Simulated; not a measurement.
# La on Au(111): change of the work function

Aim: the work function of Au(111) at several coverages of La (fcc site), and the dipole that each adsorbate carries.

Main program and level: unnamed code; plane-wave DFT, PBE, built-in PAW.

### 1. The starting structure

The cell holds 4 atoms: 4 Au. Cell: a = 2.885 Å, b = 2.885 Å, c = 25.067 Å, α = 90.0°, β = 90.0°, γ = 60.0°. Vacuum lies along c.

### 2. The clean slab

The bare slab comes first, as the zero from which every change is counted. The two lowest layers are held at bulk places and the upper ones relax. The dipole correction removes the false field that a one-sided slab makes across the periodic vacuum, so each face gets a flat vacuum level of its own.

Contents of input.yaml:

```yaml
crystal:
  lattice:
    - [2.8849956672, 0.0, 0.0]
    - [1.4424978336, 2.4984795376, 0.0]
    - [0.0, 0.0, 25.0667672949]
  atoms:
    - { symbol: Au, position: [0.0, 0.0, 0.3590411118] }
    - { symbol: Au, position: [0.3333333333, 0.3333333333, 0.4530137039] }
    - { symbol: Au, position: [0.6666666667, 0.6666666667, 0.5469862961] }
    - { symbol: Au, position: [0.0, 0.0, 0.6409588882] }
kpoints:
  mp_grid: { grid: [12, 12, 1] }
hamiltonian:
  xc: pbe
scf:
  occupations: { method: fermi_dirac, width: 0.1 }
  convergence: { dr2_threshold: 1.0e-08 }
efield:
  axis: 3
  dipole_correction: true
  ramp_position: 0.97
  ramp_width: 0.06
relax:
  f_tol: 0.02
  max_steps: 60
  constraints: [{ sites: [0, 1] }]
output:
  write_potential: true
  write_density: true
  volumetric_format: npy
```

Run with:

```
> dft run input.yaml --threads 4 --pin off --max-ram 16384MiB --backend cpu --events-out ev --progress --plain --runs-dir out
```

Numbers of over 12 decimals in the logs are rounded to 6 here.

Log:

```text
Engine: dft, aarch64-unknown-linux-gnu
Pseudopotentials: kind: paw
Pseudopotential: Au, paw, valence charge 19, recommended cutoff 420 eV (normal), Au.paw
Functional definition: PBE
  parameter kappa = 0.804
  parameter beta = 0.066725
  exchange = pbe_x(kappa = kappa, mu = beta*pi^2/3)
  correlation = pbe_c(beta = beta)
Crystal: 4 atoms, lattice volume = 180.684 Å³
Basis set: ecut = 420 eV, 3551 PW (Γ), exchange–correlation on 40×40×360 points (8 copies of the dense FFT grid, shifted against one another)
Bands: 46, of which v1, the nominal top of the filled ones, is band 38 counted from 1 (37 counted from 0)
Symmetry: 6 space group operations
k-points: 19 of 144 (time reversal used)
Non-local potential: Au, projectors of the file, l = 0: 3, l = 1: 2, l = 2: 2, l = 3: 1
PAW form: soft (Blöchl's): semilocal exchange-correlation on the pseudo side does not see the compensation charge
PAW one-centre angular grid: Au, 590 points (default); XC on 64 Gauss nodes
Initial density: superposition of atomic densities (neutral atoms: chi_scale 0, normalization atom), corrected by the library's trained network
Initial wavefunctions: pseudopotential atomic-orbital guess
Functional: x = pbe(κ = 0.804, μ = 0.219515), c = pbe(β = 0.066725)
SCF iter   1: F=—  HF=-52596.643584 eV  |F-HF|=—  |Δ(HF+E_count)|=         —  Δρ=2.65e-3  dr2=1.90e-1  ethr=1.77e-3  p=0.000 e·Å  D=2.37e-14 V/Å  ΔV_dip=-0.00 eV  dr2_dipole=3.35e-8  V_vac-E_F(+/−)=4.66/4.66 eV  ⟨swp⟩=8.5  Hψ=3805  notcnv=0  defer=13
efield: sawtooth ramp at fractional position 0.9700 (set: `efield.ramp_position`, or a place that a band, a saddle search or an elastic batch's reference lends), width 0.0600; the density the first Hamiltonian is built on has a dipole p = 0.000 e·Å; the dipole correction subtracts the counter field D = 2.37e-14 V/Å, which shifts the + side's vacuum level by -0.00 eV against the − side's; the planar-averaged density in the ramp window peaks in size at 8.1e-6 e/Å³
preconditioner: auto → LDOS  [metal: Δε(μ)=0.172 eV  Ē_g=9.110 eV  σ=0.100 eV  W_gap=0.38  n_scr=18 (ndim 8)  ℏωp=18.3 eV  f_vac=0.579  D(μ)=1.84/eV (n_scr^D=10)  β→1.0]
SCF iter   2: F=—  HF=-52596.644385 eV  |F-HF|=—  |Δ(HF+E_count)|=   8.01e-4  Δρ=2.54e-3  dr2=2.99e-2  ethr=2.50e-4  p=-0.000 e·Å  D=-4.26e-5 V/Å  ΔV_dip=0.00 eV  dr2_dipole=1.06e-8  V_vac-E_F(+/−)=5.15/5.15 eV  ⟨swp⟩=2.2  Hψ=1469  notcnv=0  defer=30
SCF iter   3: F=—  HF=-52596.638968 eV  |F-HF|=—  |Δ(HF+E_count)|=   5.42e-3  Δρ=5.04e-4  dr2=1.80e-3  ethr=3.94e-5  p=-0.000 e·Å  D=-1.46e-5 V/Å  ΔV_dip=0.00 eV  dr2_dipole=1.40e-8  V_vac-E_F(+/−)=5.06/5.05 eV  ⟨swp⟩=2.0  Hψ=1309  notcnv=0  defer=30
SCF iter   4: F=—  HF=-52596.638909 eV  |F-HF|=—  |Δ(HF+E_count)|=   5.84e-5  Δρ=2.39e-4  dr2=4.64e-4  ethr=2.37e-6  p=-0.000 e·Å  D=-5.95e-6 V/Å  ΔV_dip=0.00 eV  dr2_dipole=7.80e-11  V_vac-E_F(+/−)=5.08/5.08 eV  ⟨swp⟩=2.3  Hψ=1444  notcnv=0  defer=30
SCF iter   5: F=—  HF=-52596.638839 eV  |F-HF|=—  |Δ(HF+E_count)|=   7.03e-5  Δρ=6.27e-5  dr2=1.28e-5  ethr=6.10e-7  p=-0.000 e·Å  D=-2.82e-6 V/Å  ΔV_dip=0.00 eV  dr2_dipole=2.92e-11  V_vac-E_F(+/−)=5.09/5.09 eV  ⟨swp⟩=2.1  Hψ=1264  notcnv=0  defer=30
SCF iter   6: F=—  HF=-52596.638844 eV  |F-HF|=—  |Δ(HF+E_count)|=   5.10e-6  Δρ=1.93e-5  dr2=5.64e-7  ethr=1.69e-8  p=-0.000 e·Å  D=-1.44e-6 V/Å  ΔV_dip=0.00 eV  dr2_dipole=5.84e-11  V_vac-E_F(+/−)=5.09/5.09 eV  ⟨swp⟩=3.1  Hψ=1625  notcnv=0  defer=30
SCF iter   7: F=—  HF=-52596.638889 eV  |F-HF|=—  |Δ(HF+E_count)|=   4.47e-5  Δρ=6.30e-6  dr2=5.34e-8  ethr=7.43e-10  p=-0.000 e·Å  D=-6.30e-7 V/Å  ΔV_dip=0.00 eV  dr2_dipole=1.48e-11  V_vac-E_F(+/−)=5.09/5.09 eV  ⟨swp⟩=2.1  Hψ=1289  notcnv=0  defer=30
SCF iter   8: F=-52596.638889 eV  HF=-52596.638889 eV  |F-HF|=8.84e-9  |Δ(HF+E_count)|=   2.57e-7  Δρ=1.33e-6  dr2=2.77e-9  ethr=1.32e-11  p=-0.000 e·Å  D=-8.92e-8 V/Å  ΔV_dip=0.00 eV  dr2_dipole=6.00e-13  V_vac-E_F(+/−)=5.09/5.09 eV  ⟨swp⟩=10.5  Hψ=6252  notcnv=0
SCF 1 converged in 8 iterations: F = -52596.638889 eV  dr2 = 2.77e-9
  greatest PAW one-centre occupation: 1.000 electrons in one spin orbital (limit 2), on the Au atom at site 0 (counted from 0), in its partial waves of l = 0
relax step   1: F+E_penalty+E_count = -52596.63888925 eV  Δ(F+E_penalty+E_count) = +0.000e0 eV  max|allowed force component| = 4.529e-1 eV/Å  Δτ_max = 0.0000 Å  (8 SCF iters, accepted)
Initial density: handed on by an earlier stage of this run
Initial wavefunctions: those handed on with the density
iter 1 solved again at ethr=6.60e-5 eV; its pass at ethr=3.10e-3 eV (dr2=5.02e-2 eV) is discarded
SCF iter   1: F=—  HF=-52596.690389 eV  |F-HF|=—  |Δ(HF+E_count)|=         —  Δρ=5.26e-3  dr2=5.37e-2  ethr=6.60e-5  p=0.000 e·Å  D=2.11e-6 V/Å  ΔV_dip=-0.00 eV  dr2_dipole=6.16e-4  V_vac-E_F(+/−)=5.11/5.11 eV  ⟨swp⟩=2.0  Hψ=3735  notcnv=0  defer=19
efield: sawtooth ramp at fractional position 0.9700 (set: `efield.ramp_position`, or a place that a band, a saddle search or an elastic batch's reference lends), width 0.0600; the density the first Hamiltonian is built on has a dipole p = 0.000 e·Å; the dipole correction subtracts the counter field D = 2.11e-6 V/Å, which shifts the + side's vacuum level by -0.00 eV against the − side's; the planar-averaged density in the ramp window peaks in size at 1.2e-5 e/Å³
preconditioner: auto → LDOS  [metal: Δε(μ)=0.042 eV  Ē_g=9.104 eV  σ=0.100 eV  W_gap=0.10  n_scr=18 (ndim 8)  ℏωp=18.3 eV  f_vac=0.572  D(μ)=2.06/eV (n_scr^D=10)  β→1.0]
SCF iter   2: F=—  HF=-52596.694778 eV  |F-HF|=—  |Δ(HF+E_count)|=   4.39e-3  Δρ=3.93e-3  dr2=9.20e-2  ethr=6.60e-5  p=0.004 e·Å  D=3.99e-3 V/Å  ΔV_dip=-0.10 eV  dr2_dipole=1.25e-2  V_vac-E_F(+/−)=4.99/5.09 eV  ⟨swp⟩=2.4  Hψ=1486  notcnv=0  defer=19
SCF iter   3: F=—  HF=-52596.676926 eV  |F-HF|=—  |Δ(HF+E_count)|=   1.79e-2  Δρ=6.43e-4  dr2=3.08e-3  ethr=6.60e-5  p=-0.002 e·Å  D=-1.74e-3 V/Å  ΔV_dip=0.04 eV  dr2_dipole=9.43e-4  V_vac-E_F(+/−)=5.14/5.10 eV  ⟨swp⟩=2.1  Hψ=1442  notcnv=0  defer=19
SCF iter   4: F=—  HF=-52596.676902 eV  |F-HF|=—  |Δ(HF+E_count)|=   2.43e-5  Δρ=3.74e-4  dr2=7.20e-4  ethr=4.05e-6  p=-0.002 e·Å  D=-2.42e-3 V/Å  ΔV_dip=0.06 eV  dr2_dipole=5.96e-5  V_vac-E_F(+/−)=5.15/5.09 eV  ⟨swp⟩=2.1  Hψ=1311  notcnv=0  defer=22
SCF iter   5: F=—  HF=-52596.676753 eV  |F-HF|=—  |Δ(HF+E_count)|=   1.49e-4  Δρ=7.00e-5  dr2=3.56e-5  ethr=9.47e-7  p=-0.003 e·Å  D=-3.00e-3 V/Å  ΔV_dip=0.08 eV  dr2_dipole=5.36e-6  V_vac-E_F(+/−)=5.17/5.09 eV  ⟨swp⟩=2.1  Hψ=1300  notcnv=0  defer=22
[...]
efield: sawtooth ramp at fractional position 0.9700 (set: `efield.ramp_position`, or a place that a band, a saddle search or an elastic batch's reference lends), width 0.0600; the density the first Hamiltonian is built on has a dipole p = -0.003 e·Å; the dipole correction subtracts the counter field D = -2.99e-3 V/Å, which shifts the + side's vacuum level by +0.08 eV against the − side's; the planar-averaged density in the ramp window peaks in size at 1.1e-5 e/Å³
preconditioner: auto → LDOS  [metal: Δε(μ)=0.030 eV  Ē_g=9.090 eV  σ=0.100 eV  W_gap=0.07  n_scr=18 (ndim 8)  ℏωp=18.3 eV  f_vac=0.571  D(μ)=2.08/eV (n_scr^D=10)  β→1.0]
SCF iter   2: F=—  HF=-52596.680183 eV  |F-HF|=—  |Δ(HF+E_count)|=   3.19e-5  Δρ=1.03e-3  dr2=4.91e-3  ethr=7.51e-6  p=-0.001 e·Å  D=-1.07e-3 V/Å  ΔV_dip=0.03 eV  dr2_dipole=1.07e-3  V_vac-E_F(+/−)=5.12/5.09 eV  ⟨swp⟩=2.3  Hψ=1669  notcnv=0  defer=32
SCF iter   3: F=—  HF=-52596.679185 eV  |F-HF|=—  |Δ(HF+E_count)|=   9.98e-4  Δρ=1.75e-4  dr2=8.20e-5  ethr=6.46e-6  p=-0.003 e·Å  D=-2.60e-3 V/Å  ΔV_dip=0.07 eV  dr2_dipole=9.63e-6  V_vac-E_F(+/−)=5.16/5.09 eV  ⟨swp⟩=2.0  Hψ=1319  notcnv=0  defer=32
SCF iter   4: F=—  HF=-52596.679167 eV  |F-HF|=—  |Δ(HF+E_count)|=   1.78e-5  Δρ=6.40e-5  dr2=1.93e-5  ethr=1.08e-7  p=-0.003 e·Å  D=-2.59e-3 V/Å  ΔV_dip=0.06 eV  dr2_dipole=7.14e-6  V_vac-E_F(+/−)=5.15/5.09 eV  ⟨swp⟩=3.1  Hψ=1610  notcnv=0  defer=32
SCF iter   5: F=—  HF=-52596.679194 eV  |F-HF|=—  |Δ(HF+E_count)|=   2.68e-5  Δρ=3.22e-5  dr2=5.78e-6  ethr=2.54e-8  p=-0.003 e·Å  D=-2.71e-3 V/Å  ΔV_dip=0.07 eV  dr2_dipole=1.92e-6  V_vac-E_F(+/−)=5.16/5.09 eV  ⟨swp⟩=2.3  Hψ=1097  notcnv=0  defer=32
SCF iter   6: F=—  HF=-52596.679242 eV  |F-HF|=—  |Δ(HF+E_count)|=   4.82e-5  Δρ=7.79e-6  dr2=3.31e-7  ethr=7.61e-9  p=-0.003 e·Å  D=-2.76e-3 V/Å  ΔV_dip=0.07 eV  dr2_dipole=1.31e-7  V_vac-E_F(+/−)=5.16/5.09 eV  ⟨swp⟩=2.6  Hψ=1366  notcnv=0  defer=32
SCF iter   7: F=-52596.679242 eV  HF=-52596.679242 eV  |F-HF|=2.74e-8  |Δ(HF+E_count)|=   1.23e-9  Δρ=2.02e-6  dr2=8.87e-9  ethr=1.32e-11  p=-0.003 e·Å  D=-2.78e-3 V/Å  ΔV_dip=0.07 eV  dr2_dipole=7.36e-10  V_vac-E_F(+/−)=5.16/5.09 eV  ⟨swp⟩=8.9  Hψ=6680  notcnv=0
SCF 3 converged in 7 iterations: F = -52596.679242 eV  dr2 = 8.87e-9
relax step   3: F+E_penalty+E_count = -52596.67924179 eV  Δ(F+E_penalty+E_count) = -2.442e-3 eV  max|allowed force component| = 3.338e-2 eV/Å  Δτ_max = 0.0445 Å  (7 SCF iters, accepted)
SCF iter   1: F=—  HF=-52596.679325 eV  |F-HF|=—  |Δ(HF+E_count)|=         —  Δρ=2.15e-4  dr2=1.30e-4  ethr=1.62e-6  p=-0.003 e·Å  D=-2.78e-3 V/Å  ΔV_dip=0.07 eV  dr2_dipole=2.24e-5  V_vac-E_F(+/−)=5.16/5.09 eV  ⟨swp⟩=3.0  Hψ=1833  notcnv=0  defer=33
efield: sawtooth ramp at fractional position 0.9700 (set: `efield.ramp_position`, or a place that a band, a saddle search or an elastic batch's reference lends), width 0.0600; the density the first Hamiltonian is built on has a dipole p = -0.003 e·Å; the dipole correction subtracts the counter field D = -2.78e-3 V/Å, which shifts the + side's vacuum level by +0.07 eV against the − side's; the planar-averaged density in the ramp window peaks in size at 1.2e-5 e/Å³
preconditioner: auto → LDOS  [metal: Δε(μ)=0.025 eV  Ē_g=9.092 eV  σ=0.100 eV  W_gap=0.06  n_scr=18 (ndim 8)  ℏωp=18.3 eV  f_vac=0.571  D(μ)=2.08/eV (n_scr^D=10)  β→1.0]
SCF iter   2: F=—  HF=-52596.679299 eV  |F-HF|=—  |Δ(HF+E_count)|=   2.61e-5  Δρ=1.39e-4  dr2=8.08e-5  ethr=1.71e-7  p=-0.003 e·Å  D=-3.01e-3 V/Å  ΔV_dip=0.08 eV  dr2_dipole=1.09e-5  V_vac-E_F(+/−)=5.17/5.09 eV  ⟨swp⟩=2.6  Hψ=1757  notcnv=0  defer=33
SCF iter   3: F=—  HF=-52596.679293 eV  |F-HF|=—  |Δ(HF+E_count)|=   5.89e-6  Δρ=2.59e-5  dr2=1.41e-6  ethr=1.06e-7  p=-0.003 e·Å  D=-2.83e-3 V/Å  ΔV_dip=0.07 eV  dr2_dipole=1.27e-7  V_vac-E_F(+/−)=5.16/5.09 eV  ⟨swp⟩=2.0  Hψ=1266  notcnv=0  defer=33
SCF iter   4: F=—  HF=-52596.679345 eV  |F-HF|=—  |Δ(HF+E_count)|=   5.24e-5  Δρ=7.47e-6  dr2=1.30e-7  ethr=1.86e-9  p=-0.003 e·Å  D=-2.85e-3 V/Å  ΔV_dip=0.07 eV  dr2_dipole=3.26e-9  V_vac-E_F(+/−)=5.16/5.09 eV  ⟨swp⟩=2.8  Hψ=1607  notcnv=0  defer=33
SCF iter   5: F=-52596.679345 eV  HF=-52596.679345 eV  |F-HF|=1.63e-8  |Δ(HF+E_count)|=   1.80e-9  Δρ=1.58e-6  dr2=5.83e-9  ethr=1.32e-11  p=-0.003 e·Å  D=-2.84e-3 V/Å  ΔV_dip=0.07 eV  dr2_dipole=1.44e-10  V_vac-E_F(+/−)=5.16/5.09 eV  ⟨swp⟩=8.5  Hψ=6508  notcnv=0
SCF 4 converged in 5 iterations: F = -52596.679345 eV  dr2 = 5.83e-9
relax step   4: F+E_penalty+E_count = -52596.67934504 eV  Δ(F+E_penalty+E_count) = -1.032e-4 eV  max|allowed force component| = 3.321e-4 eV/Å  Δτ_max = 0.0072 Å  (5 SCF iters, accepted)
NSCF: frozen V_eff on 19 k-points
the band table was solved once a step of the walk had ended and its energy, with any forces and stress, was formed, with the checks that follow a solve (4848 applications of the Hamiltonian). They found nothing against the state; the energy, forces and stress were not computed again (output.eigenvalues in the input reference)
WARN: The input density's exchange-correlation potential varies sharply where the density is thin. Do not read a vacuum level from v_tot or v_xc, or from such a field of the output density. On a cell that repeats whose density bears no net charge and no dipole along the vacuum's axis use v_es (v_loc + v_h of the components); under efield.dipole_correction with no amplitude use v_es + v_field, which holds any external [...]
SCF converged after 5 iterations
Free energy (F): -52596.679345 eV
Harris-Foulkes:  -52596.679345 eV  (|F-HF|=1.63e-8)
Internal energy: -52596.616976 eV  (E = F + TS)
E sigma→0 (E₀):  -52596.648161 eV
Entropy (-TS):   -0.062369 eV (-15.592 meV/atom)
Fermi energy:    4.576791 eV
Dipole field:    D = -0.002861 V/Å  (p = -0.002856 e·Å, saw-weighted, corrected)
Work function:   Φ+ = 5.1611 eV   Φ− = 5.0894 eV
Levels:          The Fermi level and band energies are counted from a zero that moves with the ramp; work functions are not
--- Per-component energies (eV) ---
  E_band       = -2028.269013
  E_kinetic    = 2417.174752
  E_local      = -123812.545826  (includes V_loc(G=0)·N_el)
  E_nonlocal   = 297.482365
  E_hartree    = 60807.441548
  E_xc         = -909.996381
  E_vxc        = -1098.008811  (∫ρ·V_xc dr)
  E_paw        = -38827.364877  (= ΣΔE_a)
  E_vpaw       = -1447.265217  (= ΣTr[D̂ρ^β])
  E_aug_tail   = 0.005791  (compensation charges beyond the density's cutoff)
  E_efield     = 0.000004  (sawtooth field / dipole correction)
  E_vefield    = 0.016680  (∫n·V_field dr)
  E_ewald      = 47431.185648
  E_smearing   = -0.062369  (= −TS)
  E_closure    = 0.000000  (closes the sum)
  Σ components = -52596.679345   (vs F -52596.679345, Δ=0.00e0)
--- Forces (eV/Å), atoms counted from 1 ---
  atom   1  Au    -0.00000000     0.00000000    -0.46100368
  atom   2  Au     0.00000000    -0.00000000     0.46099689
  atom   3  Au     0.00000000    -0.00000000    -0.00028474
  atom   4  Au     0.00000000    -0.00000000     0.00033215
  max |Σ_I F_I| component: 4.06e-5 eV/Å
--- Band table (eV; the first three rows and the last of 19) ---
  k-point 0: bands = [... 34 lower, 1.7691, 2.2535, 2.2535, 2.5120, 2.5120, 3.2454, 4.5875, 8.8871, ... 4 higher]
  k-point 1: bands = [... 34 lower, 1.7913, 1.9875, 2.2470, 2.3346, 2.5176, 3.6533, 5.1813, 8.9999, ... 4 higher]
  k-point 2: bands = [... 34 lower, 1.7371, 1.7451, 2.2250, 2.5297, 2.6213, 4.3338, 6.3960, 9.3547, ... 4 higher]
  k-point 18: bands = [... 34 lower, 2.3516, 2.3787, 7.4935, 7.5162, 7.5524, 8.1112, 9.4211, 9.4522, ... 4 higher]
--- Relaxed structure (4 steps of the walk, 4 accepted, 0 SCFs on fresh bases) ---
  F+E_penalty+E_count = -52596.67934504 eV   max|allowed force component| = 3.321e-4 eV/Å
  atoms:
    - { symbol: Au, position: [0.0, 0.0, 0.359041] }
    - { symbol: Au, position: [0.333333, 0.333333, 0.453014] }
    - { symbol: Au, position: [0.666667, 0.666667, 0.550234] }
    - { symbol: Au, position: [1.4451660324752276e-17, 0, 0.649948] }
```

Wall time 14 s (4 threads of Arm Neoverse V1, shared host); peak memory 0.51 GiB; 52 s of CPU time.

Step by step:

```
step  energy less that of the first step (eV)  largest force component (eV/Å)
   1                                   0.0000                          0.4529
   2                                  -0.0379                          0.1601
   3                                  -0.0404                          0.0334
   4                                  -0.0405                          0.0003
```

The run keeps the 6 symmetry operations that it works with, so distortions that break them were not tested.

The atoms that moved most (Å):

| atom | dx | dy | dz | length |
| --- | --- | --- | --- | --- |
| Au4 | 0.000 | 0.000 | 0.225 | 0.225 |
| Au3 | 0.000 | 0.000 | 0.081 | 0.081 |

The relaxed structure:

```xyz
4
Lattice="2.8850 0.0000 0.0000 1.4425 2.4985 0.0000 0.0000 0.0000 25.0668" Properties=species:S:1:pos:R:3
Au    0.0000    0.0000    9.0000
Au    1.4425    0.8328   11.3556
Au    2.8850    1.6657   13.7926
Au    0.0000    0.0000   16.2921
```

This step gave:

```yaml
energy_at_zero_smearing: -52596.6482 eV
work_function_upper_face: 5.161 eV
work_function_lower_face: 5.089 eV
dipole_along_the_normal: -0.002856 e·Å
step_between_the_vacuum_levels: 0.07171 eV
```

Running mean over 2.356 Å of the planar mean; the ramp of the sawtooth is left out. The electron's electrostatic potential energy less the Fermi level by z:

z (Å), electron's electrostatic potential energy less the Fermi level (eV) and a bar from the least value:
```
        4       5.09 ##############################
        5       5.09 ##############################
        6       5.03 ##############################
        7       4.02 ############################
        8      -3.47 ###########
        9      -8.30 #
       10      -8.66 
       11      -8.73 
       12      -8.28 #
       13      -8.13 #
       14      -8.47 #
       15      -7.31 ###
       16      -8.13 #
       17      -5.77 ######
       18       2.69 #########################
       19       5.02 ##############################
       20       5.15 ##############################
       21       5.16 ##############################
       22       5.16 ##############################
```

The relaxation took 4 steps and lowered the energy by 0.040 eV; the largest force on the free atoms ends at 3.3e-4 eV/Å.

The work function of the upper face is 5.16 eV.

(Part 1 of 4 ends here.)

[Logs are printed without paths, hosts, clocks, repeated set-up lines and the standing remarks that a program may print on its own settings, such as how far it seeks lower states.]

[Hosts, paths, dates, database ids (printed as entryN), source tags and the programs' standing remarks are cut or masked in the printed files.]

[Maps of the electrostatic potential energy from the program leave out the sawtooth potential of an applied field or a dipole correction, so their vacuum need not be flat; planar profiles and work functions include it.]
